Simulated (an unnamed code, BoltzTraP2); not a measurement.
# Band extrema and thermoelectric coefficients of CdBr2 (invented, fluorite type), part 3 of 3

Wanted: the gap, valleys, effective masses and constant-relaxation-time transport of CdBr2 (invented, fluorite type).

unnamed code; DFT PBE, scalar-relativistic, plane waves, PAW.

So far, gap on the ground-state mesh (eV): step 2 (a first look on a coarse mesh) 0.260; step 3 (relaxation) 0.243; step 4 (tighter thresholds) 0.244; step 5 (bands over the whole zone) 0.244; step 6 (curvature at the band edges) 0.244. Also hole density-of-states mass at 300 K (m_e): step 7 (Boltzmann transport at constant relaxation time) 7.69.

## Step 8: The same bands in BoltzTraP2

A public code on the same bands checks the own sums.

This step: DFT PBE, scalar-relativistic, plane waves, PAW; rigid bands, constant relaxation time (BoltzTraP2 26.3.1).

Started as:

```
$ btp2 -vv -n 2 interpolate -m 3 -e -0.1 -E 0.1 boltztrap.boltztrap
$ btp2 -vv -n 2 integrate interpolation.bt2 300:801:250
```

Numbers of over 12 decimals in the logs are rounded to 6 here.

The log of the run:

```text
[... loader messages cut ...]
INFO    │ successfully loaded a VASP calculation
INFO    │ Fermi energy: 0.191105
INFO    │ Number of independent second-order linear response tensors: 1
INFO    │ Nvalence (before BANDANA) = 34.0
INFO    │ BANDANA output
INFO    │ 11 0.018467 0.111156 True
INFO    │ 12 0.058047 0.111156 True
INFO    │ 13 0.065648 0.116657 True
INFO    │ 14 0.109226 0.180781 True
INFO    │ 15 0.127571 0.181114 True
INFO    │ 16 0.132094 0.186611 True
INFO    │ 17 0.195583 0.292496 True
INFO    │ Nvalence (after BANDANA chops off low and high lying bands) = 12.0
INFO    │ there are 104 irreducible k points in the input
INFO    │ 312 irreducible k points have been requested
INFO    │ 48 unique rotations
INFO    │ 14976 total k points in the sphere
INFO    │ 408 irreducible k points have been generated
INFO    │ the interpolation took 0.0659 s
INFO    │ about to save the results to <dir>
INFO    │ saving the results took 0.0272 s
INFO    │ successfully loaded a BT2 calculation
INFO    │ Fermi energy: 0.191105
INFO    │ sucessfully loaded interpolation.bt2
INFO    │ rebuilding the bands took 0.18 s
INFO    │ computing the DOS took 0.128 s
INFO    │ smoothing the DOS took 0.000729 s
INFO    │ Temperatures: [300. 550. 800.]
INFO    │ Fermi level from DFT: 0.191105
INFO    │ Refined Fermi level: 0.191279
INFO    │ Intrinsic chemical potential for each T: [0.19414917 0.19668689 0.19934414]
INFO    │ Chemical potentials: [0.04201496 0.04248957 0.04296417 0.04343878 0.04391339 0.044388
INFO    │  ...
INFO    │ computing the FD moments took 0.149 s
INFO    │ trace output file: interpolation.trace
INFO    │ conductivity/seebeck output file: interpolation.condtens
INFO    │ Hall coefficient output file: interpolation.halltens
INFO    │ JSON output file: interpolation.btj
```

The job ended after 4.2 s (2 threads of Arm Neoverse V1, shared host; peak memory 0.4 GiB).

Resolved: 1.6 or more steps of the interpolation mesh to the thermal or Fermi wavevector, and some 400 points in the thermal shell; interpolated between the rows of .condtens and .halltens to the stated doping; x, y and z agree. Transport, by row:

```
T (K)  doping (cm^-3, + holes)  mu - E_VBM (eV)  S x (uV/K)  sigma/tau x (1/(Ω m s))  kappa_e/tau x (W/(m K s))  R_H xyz, B along z (cm³/C)  resolved by the mesh
  300                 -1.00e21            1.522       -25.1                  4.89e19                    4.30e14                     -0.0059                   yes
  300                 -3.00e20            1.043        -5.4                  3.26e19                    1.61e14                     -0.0168                    no
  300                 -1.00e20           0.7204         9.9                  1.02e19                    1.00e14                       -0.08                    no
  300                 -3.00e19           0.4871         8.2                  5.18e18                    2.98e13                      -0.209                    no
  300                 -1.00e19           0.3737      -103.5                  1.65e18                    1.58e13                      -0.746                    no
  300                 -1.00e18           0.2565      -234.1                  2.66e17                    1.13e12                       -5.18                    no
  300                  1.00e18           0.1618       417.7                  3.51e16                    3.07e12                        -7.8                   yes
  300                  1.00e19           0.1032       520.5                  2.56e17                    1.60e12                       0.175                   yes
  300                  3.00e19           0.0744         430                  7.65e17                    3.67e12                      0.0644                   yes
  300                  1.00e20           0.0417       326.9                  2.55e18                    1.19e13                      0.0194                   yes
  300                  3.00e20           0.0088       233.2                  7.60e18                    3.70e13                     0.00624                   yes
  300                  1.00e21          -0.0389       134.3                  2.48e19                    1.37e14                     0.00157                    no
  550                 -1.00e21            1.515       -17.5                  5.28e19                    7.41e14                    -0.00559                   yes
  550                 -3.00e20            1.039       -21.8                  2.80e19                    3.33e14                     -0.0194                    no
  550                 -1.00e20           0.7169       -38.8                  1.19e19                    1.80e14                     -0.0667                    no
  550                 -3.00e19           0.4836         -64                  4.84e18                    6.43e13                      -0.216                    no
  550                 -1.00e19           0.3615      -125.3                  1.99e18                    2.93e13                      -0.589                    no
  550                 -1.00e18           0.2854      -119.8                  8.99e17                    3.65e13                        -1.3                    no
  550                  1.00e18           0.2666         -89                  7.36e17                    4.38e13                        -1.5                    no
  550                  1.00e19           0.2173       149.9                  5.60e17                    6.14e13                       -1.12                   yes
  550                  3.00e19             0.17       382.7                  8.59e17                    4.75e13                      -0.161                   yes
  550                  1.00e20           0.1124       381.6                  2.48e18                    3.84e13                     0.00653                   yes
  550                  3.00e20           0.0566       299.3                  7.30e18                    7.80e13                     0.00457                   yes
  550                  1.00e21          -0.0141         202                  2.39e19                    2.60e14                      0.0013                   yes
  800                 -1.00e21            1.504       -23.3                  5.31e19                    1.05e15                     -0.0056                   yes
  800                 -3.00e20            1.031       -35.5                  2.68e19                    5.01e14                     -0.0202                   yes
  800                 -1.00e20           0.7065       -59.3                  1.22e19                    2.35e14                      -0.064                    no
  800                 -3.00e19           0.4775       -93.5                  4.98e18                    1.14e14                      -0.199                    no
  800                 -1.00e19           0.3872       -95.5                  3.01e18                    1.26e14                      -0.341                    no
  800                 -1.00e18           0.3503       -71.5                  2.41e18                    1.55e14                      -0.411                    no
  800                  1.00e18            0.343       -62.8                  2.31e18                    1.62e14                      -0.422                    no
  800                  1.00e19           0.3144       -11.8                  2.01e18                    1.94e14                      -0.441                    no
  800                  3.00e19           0.2698       125.8                  1.86e18                    2.32e14                      -0.335                   yes
  800                  1.00e20           0.1957         332                  2.86e18                    1.94e14                     -0.0525                   yes
  800                  3.00e20           0.1181       333.2                  7.31e18                    1.69e14                     7.69e-4                   yes
  800                  1.00e21           0.0237       247.4                  2.37e19                    3.71e14                     0.00122                   yes
```

Where its mesh resolves the carriers it lies within 17 µV/K of the own sums, in the mean over directions.

## Step 9: Outcome

| Property | Result |
| --- | --- |
| gap | 0.244 eV, indirect |
| valence-band maximum | X |
| conduction-band minimum | Γ |
| electron masses (mₑ) | 0.11, 0.11, 0.11 |
| hole masses (mₑ) | 0.441, 21.7, 21.7 |
| hole valleys | 3 |
| Seebeck coefficient at 300 K, p-type 1e19 cm⁻³ (x, y, z) | 522, 522, 522 µV/K |

What this shows: CdBr2 (invented, fluorite type) has an indirect gap of 0.24 eV at this level, from X to Γ, with conductivity masses of 0.11 mₑ (from the curvature) for electrons and 1.3 mₑ for holes. The conduction valley is nearly isotropic. At 1e20 cm⁻³ and 300 K the power factor over τ is larger for holes, by a factor of 42; equal relaxation times are assumed, which favours heavy bands. At low doping and high temperature, carriers excited across this gap cut the Seebeck coefficient and raise the Lorenz number. BoltzTraP2 and the finer own interpolation differ by 1 µV/K in the median over 6 shared points, 17 at most. Semilocal functionals usually give gaps that are too small, and light masses that are too light along with them. Spin–orbit coupling is left out, which can shift and split bands of the heavier elements. The structure was built on a prototype and is not known to exist; its stability against other structures was not tested. An elastic constant combination is negative: this structure is mechanically unstable.

[Launcher and loader lines and one remark on files are left out of these logs.]

[Logs are printed without paths, hosts, clocks, repeated set-up lines and the standing remarks that a program may print on its own settings, such as how far it seeks lower states.]

[Hosts, paths, dates, database ids (printed as entryN), source tags and the programs' standing remarks are cut or masked in the printed files.]
